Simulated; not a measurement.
## Pd(100) / 1 layer LiH / Pd(100) under bias

How much leaks through the barrier in Pd(100) / 1 layer LiH / Pd(100)?

Calculated with an electronic-structure code; plane-wave DFT, PBE+D3(BJ), PAW files; relaxation of a short slab with its lowest layers held; PAW set soft_1, in the first sound run; inputs show where later runs differ.

## 1. The structure

The cell holds 10 atoms: 8 Pd, 1 H and 1 Li. Cell: a = 2.751 Å, b = 2.751 Å, c = 30.520 Å, α = 90.0°, β = 90.0°, γ = 90.0°. It derives from LiH and Pd. Vacuum lies along c.

## 2. Relaxation of a short slab

The distances at the junction aren't known in advance. A short slab of four layers a side finds them cheaply; its lowest layers are held. D3(BJ) dispersion is added in case the barrier binds weakly; it also acts between the metal's atoms, where it tends to overbind.

File input.yaml:

```yaml
crystal:
  lattice:
    - [2.7505039575, 0.0, 0.0]
    - [0.0, 2.7505039575, 0.0]
    - [0.0, 0.0, 30.5199039575]
  atoms:
    - { symbol: Pd, position: [0.5, 0.5, 0.1965930171] }
    - { symbol: Pd, position: [0.0, 0.0, 0.2603186436] }
    - { symbol: Pd, position: [0.5, 0.5, 0.3240442701] }
    - { symbol: Pd, position: [0.0, 0.0, 0.3877698965] }
    - { symbol: H, position: [0.0, 0.0, 0.4508517457] }
    - { symbol: Li, position: [0.5, 0.5, 0.4508517457] }
    - { symbol: Pd, position: [0.0, 0.0, 0.5139335949] }
    - { symbol: Pd, position: [0.5, 0.5, 0.5776592214] }
    - { symbol: Pd, position: [0.0, 0.0, 0.6413848479] }
    - { symbol: Pd, position: [0.5, 0.5, 0.7051104744] }
kpoints:
  mp_grid: { grid: [9, 9, 1] }
hamiltonian:
  xc: pbe
  dispersion: d3bj
  pseudopotentials: { kind: paw, paw: { folder: soft_1 } }
scf:
  occupations: { method: fermi_dirac, width: 0.1 }
relax:
  f_tol: 0.03
  max_steps: 80
  constraints: [{ sites: [0, 1] }]
output:
  write_potential: true
  write_density: true
  volumetric_format: npy
```

The run is started by

```console
$ dft run input.yaml --threads 4 --pin off --max-ram 15360MiB --backend cpu --events-out ev --progress --plain --runs-dir out
```

Numbers of over 12 decimals in the logs are rounded to 6 here.

The log of the run:

```text
Warning: crystal.symmetry: narrowed to the stabiliser of the relax constraints — unitary ops 16 → 8; lowered at sites 0, 1, 8, 9 (the operations that carried what is held of a site onto what its image site leaves free; the constrained walk keeps no symmetry that its constraints do not admit)
Engine: dft, aarch64-unknown-linux-gnu
Pseudopotentials: kind: paw
Pseudopotential: Pd, paw, valence charge 18, recommended cutoff 420 eV (normal), soft_1/Pd.paw
Pseudopotential: H, paw, valence charge 1, recommended cutoff 420 eV (normal), soft_1/H.paw
Pseudopotential: Li, paw, valence charge 3, recommended cutoff 420 eV (normal), soft_1/Li.paw
Functional definition: PBE
  parameter kappa = 0.804
  parameter beta = 0.066725
  exchange = pbe_x(kappa = kappa, mu = beta*pi^2/3)
  correlation = pbe_c(beta = beta)
Crystal: 10 atoms, lattice volume = 230.891 Å³
Basis set: ecut = 420 eV, 4601 PW (Γ), exchange–correlation on 40×40×432 points (8 copies of the dense FFT grid, shifted against one another)
Bands: 89, of which v1, the nominal top of the filled ones, is band 74 counted from 1 (73 counted from 0)
Symmetry: 8 space group operations
k-points: 15 of 81
Non-local potential: Pd, projectors of the file, l = 0: 2, l = 1: 2, l = 2: 2, l = 3: 1
Non-local potential: H, projectors of the file, l = 0: 2, l = 1: 1
Non-local potential: Li, projectors of the file, l = 0: 3, l = 1: 2, l = 2: 1
PAW form: soft (Blöchl's): semilocal exchange-correlation on the pseudo side does not see the compensation charge
PAW one-centre angular grid: Pd, 590 points (default); XC on 64 Gauss nodes
PAW one-centre angular grid: H, 110 points (default); XC on 64 Gauss nodes
PAW one-centre angular grid: Li, 110 points (default); XC on 96 Gauss nodes
Initial density: superposition of atomic densities (neutral atoms: chi_scale 0, normalization atom)
Initial wavefunctions: pseudopotential atomic-orbital guess
Functional: x = pbe(κ = 0.804, μ = 0.219515), c = pbe(β = 0.066725)
SCF iter   1: F=—  HF=-56021.227841 eV  |F-HF|=—  |Δ(HF+E_count)|=         —  Δρ=1.35e-1  dr2=1.19e2  ethr=3.10e-3  ⟨swp⟩=7.1  Hψ=5413  notcnv=0  defer=13
preconditioner: auto → LDOS  [metal: Δε(μ)=0.025 eV  Ē_g=6.515 eV  σ=0.100 eV  W_gap=0.06  n_scr=68 (ndim 8)  ℏωp=22.1 eV  f_vac=0.401  D(μ)=13.95/eV (n_scr^D=152)  β→1.0]
SCF iter   2: F=—  HF=-56022.442117 eV  |F-HF|=—  |Δ(HF+E_count)|=    1.21e0  Δρ=1.57e-1  dr2=5.93e1  ethr=3.10e-3  ⟨swp⟩=4.0  Hψ=3707  notcnv=0  defer=46
SCF iter   3: F=—  HF=-56008.709644 eV  |F-HF|=—  |Δ(HF+E_count)|=    1.37e1  Δρ=2.03e-2  dr2=1.12e0  ethr=3.10e-3  ⟨swp⟩=3.1  Hψ=3308  notcnv=0  defer=70
SCF iter   4: F=—  HF=-56008.618425 eV  |F-HF|=—  |Δ(HF+E_count)|=   9.12e-2  Δρ=5.87e-3  dr2=6.01e-1  ethr=7.59e-4  ⟨swp⟩=2.6  Hψ=2338  notcnv=0  defer=58
SCF iter   5: F=—  HF=-56008.565339 eV  |F-HF|=—  |Δ(HF+E_count)|=   5.31e-2  Δρ=3.58e-3  dr2=8.98e-2  ethr=4.06e-4  ⟨swp⟩=2.1  Hψ=1962  notcnv=0  defer=56
SCF iter   6: F=—  HF=-56008.563219 eV  |F-HF|=—  |Δ(HF+E_count)|=   2.12e-3  Δρ=1.41e-3  dr2=1.98e-2  ethr=6.07e-5  ⟨swp⟩=2.1  Hψ=1767  notcnv=0  defer=53
SCF iter   7: F=—  HF=-56008.562566 eV  |F-HF|=—  |Δ(HF+E_count)|=   6.52e-4  Δρ=5.71e-4  dr2=1.99e-3  ethr=1.34e-5  ⟨swp⟩=1.9  Hψ=1752  notcnv=0  defer=53
SCF iter   8: F=—  HF=-56008.562483 eV  |F-HF|=—  |Δ(HF+E_count)|=   8.35e-5  Δρ=2.82e-4  dr2=3.77e-4  ethr=1.34e-6  ⟨swp⟩=2.0  Hψ=1646  notcnv=0  defer=53
SCF iter   9: F=—  HF=-56008.562496 eV  |F-HF|=—  |Δ(HF+E_count)|=   1.35e-5  Δρ=1.37e-4  dr2=8.83e-5  ethr=2.55e-7  ⟨swp⟩=1.8  Hψ=1445  notcnv=0  defer=53
SCF iter  10: F=-56008.562476 eV  HF=-56008.562495 eV  |F-HF|=1.93e-5  |Δ(HF+E_count)|=   1.05e-6  Δρ=5.59e-5  dr2=2.19e-5  ethr=1.52e-8  ⟨swp⟩=12.5  Hψ=12079  notcnv=0
SCF 1 converged in 10 iterations: F = -56008.562476 eV  dr2 = 2.19e-5
  Residual-converged pass: ⟨swp⟩=1.0  Hψ=1395  notcnv=0  max |occ|·‖R‖ = 6.9e-9 eV (tolerance 1.0e-8 eV)  dr2=2.19e-5  dr2_onsite=3.85e-7  max |Δocc| = 4.5e-11
  greatest PAW one-centre occupation: 1.000 electrons in one spin orbital (limit 2), on the Li atom at site 5 (counted from 0), in its partial waves of l = 0
relax step   1: F+E_penalty+E_count = -56008.56247586 eV  Δ(F+E_penalty+E_count) = +0.000e0 eV  max|allowed force component| = 1.108e0 eV/Å  Δτ_max = 0.0000 Å  (10 SCF iters, dr2 threshold 2.25e-5 eV, accepted)
Initial density: handed on by an earlier stage of this run
Initial wavefunctions: those handed on with the density
iter 1 solved again at ethr=5.82e-4 eV; its pass at ethr=3.10e-3 eV (dr2=8.61e-1 eV) is discarded
SCF iter   1: F=—  HF=-56008.839483 eV  |F-HF|=—  |Δ(HF+E_count)|=         —  Δρ=1.46e-2  dr2=8.54e-1  ethr=5.82e-4  ⟨swp⟩=1.1  Hψ=5014  notcnv=0  defer=55
preconditioner: auto → LDOS  [metal: Δε(μ)=0.006 eV  Ē_g=7.444 eV  σ=0.100 eV  W_gap=0.02  n_scr=68 (ndim 8)  ℏωp=22.1 eV  f_vac=0.397  D(μ)=13.23/eV (n_scr^D=122)  β→1.0]
SCF iter   2: F=—  HF=-56008.808818 eV  |F-HF|=—  |Δ(HF+E_count)|=   3.07e-2  Δρ=7.75e-3  dr2=2.79e-1  ethr=5.77e-4  ⟨swp⟩=2.1  Hψ=2433  notcnv=0  defer=55
SCF iter   3: F=—  HF=-56008.760595 eV  |F-HF|=—  |Δ(HF+E_count)|=   4.82e-2  Δρ=3.20e-3  dr2=6.20e-2  ethr=1.88e-4  ⟨swp⟩=2.1  Hψ=2651  notcnv=0  defer=60
SCF iter   4: F=—  HF=-56008.749211 eV  |F-HF|=—  |Δ(HF+E_count)|=   1.14e-2  Δρ=7.36e-4  dr2=2.89e-3  ethr=4.19e-5  ⟨swp⟩=2.5  Hψ=2040  notcnv=0  defer=60
SCF iter   5: F=—  HF=-56008.749016 eV  |F-HF|=—  |Δ(HF+E_count)|=   1.95e-4  Δρ=3.05e-4  dr2=1.81e-3  ethr=1.95e-6  ⟨swp⟩=2.1  Hψ=2008  notcnv=0  defer=60
SCF iter   6: F=—  HF=-56008.749004 eV  |F-HF|=—  |Δ(HF+E_count)|=   1.25e-5  Δρ=2.48e-4  dr2=3.78e-4  ethr=1.23e-6  ⟨swp⟩=1.1  Hψ=1283  notcnv=0  defer=60
SCF iter   7: F=-56008.748956 eV  HF=-56008.748989 eV  |F-HF|=3.24e-5  |Δ(HF+E_count)|=   1.49e-5  Δρ=8.57e-5  dr2=3.92e-5  ethr=5.18e-8  ⟨swp⟩=11.9  Hψ=12049  notcnv=0
SCF 2 converged in 7 iterations: F = -56008.748956 eV  dr2 = 3.92e-5
  Residual-converged pass: ⟨swp⟩=1.0  Hψ=1395  notcnv=0  max |occ|·‖R‖ = 6.9e-9 eV (tolerance 1.0e-8 eV)  dr2=3.92e-5  dr2_onsite=9.58e-7  max |Δocc| = 3.3e-11
relax step   2: F+E_penalty+E_count = -56008.74895625 eV  Δ(F+E_penalty+E_count) = -1.865e-1 eV  max|allowed force component| = 8.878e-2 eV/Å  Δτ_max = 0.1924 Å  (7 SCF iters, dr2 threshold 7.67e-5 eV, accepted)
iter 1 solved again at ethr=3.03e-3 eV; its pass at ethr=3.10e-3 eV (dr2=4.49e0 eV) is discarded
SCF iter   1: F=—  HF=-56008.891435 eV  |F-HF|=—  |Δ(HF+E_count)|=         —  Δρ=1.58e-2  dr2=4.50e0  ethr=3.03e-3  ⟨swp⟩=1.0  Hψ=5182  notcnv=0  defer=51
preconditioner: auto → LDOS  [metal: Δε(μ)=0.009 eV  Ē_g=7.475 eV  σ=0.100 eV  W_gap=0.02  n_scr=68 (ndim 8)  ℏωp=22.1 eV  f_vac=0.401  D(μ)=13.18/eV (n_scr^D=114)  β→1.0]
SCF iter   2: F=—  HF=-56008.830711 eV  |F-HF|=—  |Δ(HF+E_count)|=   6.07e-2  Δρ=8.52e-3  dr2=3.86e-1  ethr=3.03e-3  ⟨swp⟩=2.0  Hψ=1749  notcnv=0  defer=51
SCF iter   3: F=—  HF=-56008.793777 eV  |F-HF|=—  |Δ(HF+E_count)|=   3.69e-2  Δρ=6.39e-3  dr2=2.68e-1  ethr=2.61e-4  ⟨swp⟩=2.2  Hψ=2318  notcnv=0  defer=57
SCF iter   4: F=—  HF=-56008.762281 eV  |F-HF|=—  |Δ(HF+E_count)|=   3.15e-2  Δρ=8.76e-4  dr2=3.50e-3  ethr=1.81e-4  ⟨swp⟩=2.0  Hψ=2051  notcnv=0  defer=57
SCF iter   5: F=—  HF=-56008.761591 eV  |F-HF|=—  |Δ(HF+E_count)|=   6.90e-4  Δρ=3.16e-4  dr2=1.73e-3  ethr=2.36e-6  ⟨swp⟩=2.7  Hψ=2296  notcnv=0  defer=57
SCF iter   6: F=—  HF=-56008.761587 eV  |F-HF|=—  |Δ(HF+E_count)|=   3.96e-6  Δρ=2.27e-4  dr2=3.85e-4  ethr=1.17e-6  ⟨swp⟩=1.0  Hψ=1275  notcnv=0  defer=57
SCF iter   7: F=—  HF=-56008.761582 eV  |F-HF|=—  |Δ(HF+E_count)|=   5.97e-6  Δρ=8.92e-5  dr2=5.31e-5  ethr=2.60e-7  ⟨swp⟩=1.6  Hψ=1312  notcnv=0  defer=57
SCF iter   8: F=—  HF=-56008.761763 eV  |F-HF|=—  |Δ(HF+E_count)|=   1.81e-4  Δρ=3.71e-5  dr2=9.13e-6  ethr=3.59e-8  ⟨swp⟩=1.3  Hψ=1431  notcnv=0  defer=60
SCF iter   9: F=—  HF=-56008.761764 eV  |F-HF|=—  |Δ(HF+E_count)|=   1.30e-6  Δρ=1.40e-5  dr2=1.33e-6  ethr=6.17e-9  ⟨swp⟩=2.2  Hψ=1704  notcnv=0  defer=60
SCF iter  10: F=—  HF=-56008.761764 eV  |F-HF|=—  |Δ(HF+E_count)|=   1.43e-8  Δρ=6.26e-6  dr2=2.67e-7  ethr=8.98e-10  ⟨swp⟩=1.9  Hψ=1643  notcnv=0  defer=60
SCF iter  11: F=-56008.761764 eV  HF=-56008.761764 eV  |F-HF|=6.39e-8  |Δ(HF+E_count)|=   2.20e-8  Δρ=2.56e-6  dr2=8.80e-8  ethr=6.76e-11  ⟨swp⟩=10.0  Hψ=9425  notcnv=0
SCF 3 converged in 11 iterations: F = -56008.761764 eV  dr2 = 8.80e-8
relax step   3: F+E_penalty+E_count = -56008.76176427 eV  Δ(F+E_penalty+E_count) = -1.281e-2 eV  max|allowed force component| = 3.193e-2 eV/Å  Δτ_max = 0.1441 Å  (11 SCF iters, accepted)
SCF iter   1: F=—  HF=-56008.764471 eV  |F-HF|=—  |Δ(HF+E_count)|=         —  Δρ=2.12e-3  dr2=3.10e-2  ethr=7.42e-4  ⟨swp⟩=3.2  Hψ=2421  notcnv=0  defer=60
preconditioner: auto → LDOS  [metal: Δε(μ)=0.006 eV  Ē_g=7.529 eV  σ=0.100 eV  W_gap=0.02  n_scr=68 (ndim 8)  ℏωp=22.1 eV  f_vac=0.402  D(μ)=13.38/eV (n_scr^D=134)  β→1.0]
SCF iter   2: F=—  HF=-56008.763872 eV  |F-HF|=—  |Δ(HF+E_count)|=   5.99e-4  Δρ=1.41e-3  dr2=9.17e-3  ethr=2.10e-5  ⟨swp⟩=2.0  Hψ=2247  notcnv=0  defer=60
SCF iter   3: F=—  HF=-56008.762164 eV  |F-HF|=—  |Δ(HF+E_count)|=   1.71e-3  Δρ=5.81e-4  dr2=1.97e-3  ethr=6.19e-6  ⟨swp⟩=2.3  Hψ=2327  notcnv=0  defer=60
SCF iter   4: F=—  HF=-56008.761856 eV  |F-HF|=—  |Δ(HF+E_count)|=   3.08e-4  Δρ=1.33e-4  dr2=9.38e-5  ethr=1.33e-6  ⟨swp⟩=2.5  Hψ=1991  notcnv=0  defer=60
SCF iter   5: F=—  HF=-56008.762056 eV  |F-HF|=—  |Δ(HF+E_count)|=   1.99e-4  Δρ=6.17e-5  dr2=6.03e-5  ethr=6.34e-8  ⟨swp⟩=2.1  Hψ=1923  notcnv=0  defer=60
SCF iter   6: F=—  HF=-56008.762055 eV  |F-HF|=—  |Δ(HF+E_count)|=   4.18e-7  Δρ=4.56e-5  dr2=1.73e-5  ethr=4.08e-8  ⟨swp⟩=1.2  Hψ=1278  notcnv=0  defer=60
SCF iter   7: F=—  HF=-56008.762055 eV  |F-HF|=—  |Δ(HF+E_count)|=   3.08e-7  Δρ=2.26e-5  dr2=3.43e-6  ethr=1.17e-8  ⟨swp⟩=1.3  Hψ=1329  notcnv=0  defer=60
SCF iter   8: F=—  HF=-56008.762055 eV  |F-HF|=—  |Δ(HF+E_count)|=   9.07e-8  Δρ=8.09e-6  dr2=5.30e-7  ethr=2.32e-9  ⟨swp⟩=2.0  Hψ=1771  notcnv=0  defer=60
SCF iter   9: F=-56008.762055 eV  HF=-56008.762055 eV  |F-HF|=2.46e-8  |Δ(HF+E_count)|=   7.28e-8  Δρ=2.93e-6  dr2=4.89e-8  ethr=6.76e-11  ⟨swp⟩=9.3  Hψ=9691  notcnv=0
SCF 4 converged in 9 iterations: F = -56008.762055 eV  dr2 = 4.89e-8
relax step   4: F+E_penalty+E_count = -56008.76205523 eV  Δ(F+E_penalty+E_count) = -2.910e-4 eV  max|allowed force component| = 6.727e-3 eV/Å  Δτ_max = 0.0184 Å  (9 SCF iters, accepted)
NSCF: frozen V_eff on 15 k-points
the band table was solved once a step of the walk had ended and its energy, with any forces and stress, was formed, with the checks that follow a solve (6879 applications of the Hamiltonian). They found nothing against the state; the energy, forces and stress were not computed again (output.eigenvalues in the input reference)
WARN: The input density's exchange-correlation potential varies sharply where the density is thin. Do not read a vacuum level from v_tot or v_xc, or from such a field of the output density. On a cell that repeats whose density bears no net charge and no dipole along the vacuum's axis use v_es (v_loc + v_h of the components); under efield.dipole_correction with no amplitude use v_es + v_field, which holds any external [...]
SCF converged after 9 iterations
Free energy (F): -56008.762055 eV
Harris-Foulkes:  -56008.762055 eV  (|F-HF|=2.46e-8)
Internal energy: -56008.334659 eV  (E = F + TS)
E sigma→0 (E₀):  -56008.548357 eV
Entropy (-TS):   -0.427397 eV (-42.740 meV/atom)
Fermi energy:    8.026561 eV
--- Per-component energies (eV) ---
  E_band       = -2839.651869
  E_kinetic    = 3624.199432
  E_local      = -249305.322625  (includes V_loc(G=0)·N_el)
  E_nonlocal   = 2947.806575
  E_hartree    = 122376.496454
  E_xc         = -1126.000815
  E_vxc        = -1424.318922  (∫ρ·V_xc dr)
  E_paw        = -30513.664757  (= ΣΔE_a)
  E_vpaw       = -3434.998151  (= ΣTr[D̂ρ^β])
  E_aug_tail   = 0.001290  (compensation charges beyond the density's cutoff)
  E_ewald      = 95993.106051
  E_disp       = -4.956265  (pairwise vdW)
  E_smearing   = -0.427397  (= −TS)
  E_closure    = 0.000000  (closes the sum)
  Σ components = -56008.762055   (vs F -56008.762055, Δ=0.00e0)
--- Forces (eV/Å), atoms counted from 1 ---
  atom   1  Pd    -0.00000000     0.00000000    -0.02706324
  atom   2  Pd     0.00000000     0.00000000     0.01993184
  atom   3  Pd    -0.00000000     0.00000000     0.00672654
  atom   4  Pd     0.00000000     0.00000000     0.00101792
  atom   5  H     -0.00000000     0.00000000     0.00086918
  atom   6  Li     0.00000000     0.00000000    -0.00017371
  atom   7  Pd     0.00000000     0.00000000     0.00450974
  atom   8  Pd     0.00000000     0.00000000    -0.00634680
  atom   9  Pd    -0.00000000     0.00000000    -0.00042525
  atom  10  Pd    -0.00000000     0.00000000     0.00114445
  max |Σ_I F_I| component: 1.91e-4 eV/Å
--- Band table (eV; the first three rows and the last of 15) ---
  k-point 0: bands = [... 70 lower, 7.3001, 7.6670, 7.6708, 7.9345, 7.9887, 7.9899, 8.0373, 8.0373, ... 11 higher]
  k-point 1: bands = [... 70 lower, 7.4068, 7.4398, 7.4836, 7.5206, 7.8746, 7.8803, 7.9149, 8.1019, ... 11 higher]
  k-point 2: bands = [... 70 lower, 7.1856, 7.3163, 7.3482, 7.5634, 7.8266, 7.8438, 8.0751, 8.0768, ... 11 higher]
  k-point 14: bands = [... 70 lower, 8.2224, 8.4743, 8.4792, 9.5121, 11.0619, 11.4318, 11.6216, 12.8666, ... 11 higher]
--- Relaxed structure (4 steps of the walk, 4 accepted, 0 SCFs on fresh bases) ---
  F+E_penalty+E_count = -56008.76205523 eV   max|allowed force component| = 6.727e-3 eV/Å
  atoms:
    - { symbol: Pd, position: [0.5, 0.5, 0.196593] }
    - { symbol: Pd, position: [0.0, 0.0, 0.260319] }
    - { symbol: Pd, position: [0.5, 0.5, 0.324582] }
    - { symbol: Pd, position: [0, 0.0, 0.390018] }
    - { symbol: H, position: [0, 0.0, 0.447133] }
    - { symbol: Li, position: [0.5, 0.5, 0.447137] }
    - { symbol: Pd, position: [0, 0.0, 0.504249] }
    - { symbol: Pd, position: [0.5, 0.5, 0.569723] }
    - { symbol: Pd, position: [0, 0.0, 0.634020] }
    - { symbol: Pd, position: [0.5, 0.5, 0.697906] }
```

The job ended after 46 s (4 threads of Arm Neoverse V1, shared host; peak memory 0.82 GiB; 3 min of CPU time).

Step by step:

```
step  energy less that of the first step (eV)  largest force component (eV/Å)
   1                                   0.0000                          1.1078
   2                                  -0.1865                          0.0888
   3                                  -0.1993                          0.0319
   4                                  -0.1996                          0.0067
```

The atoms that moved most (Å):

```
atom     dx     dy      dz  length
 Pd7  0.000  0.000  -0.296   0.296
 Pd8  0.000  0.000  -0.242   0.242
 Pd9  0.000  0.000  -0.225   0.225
Pd10  0.000  0.000  -0.220   0.220
  H5  0.000  0.000  -0.114   0.114
 Li6  0.000  0.000  -0.113   0.113
 Pd4  0.000  0.000   0.069   0.069
 Pd3  0.000  0.000   0.016   0.016
```

Numbers from this step:

| Property | Result |
| --- | --- |
| free energy | -56008.7621 eV |
| energy at zero smearing | -56008.5484 eV |
| Fermi energy | 8.027 eV |

The largest force component on a free atom ends at 0.0067 eV/Å, under the tolerance of 0.03, after 4 steps.

(Part 1 of 2 ends here.)

[Logs are printed without paths, hosts, clocks, repeated set-up lines and the standing remarks that a program may print on its own settings, such as how far it seeks lower states.]

[Hosts, paths, dates, database ids (printed as entryN), source tags and the programs' standing remarks are cut or masked in the printed files.]
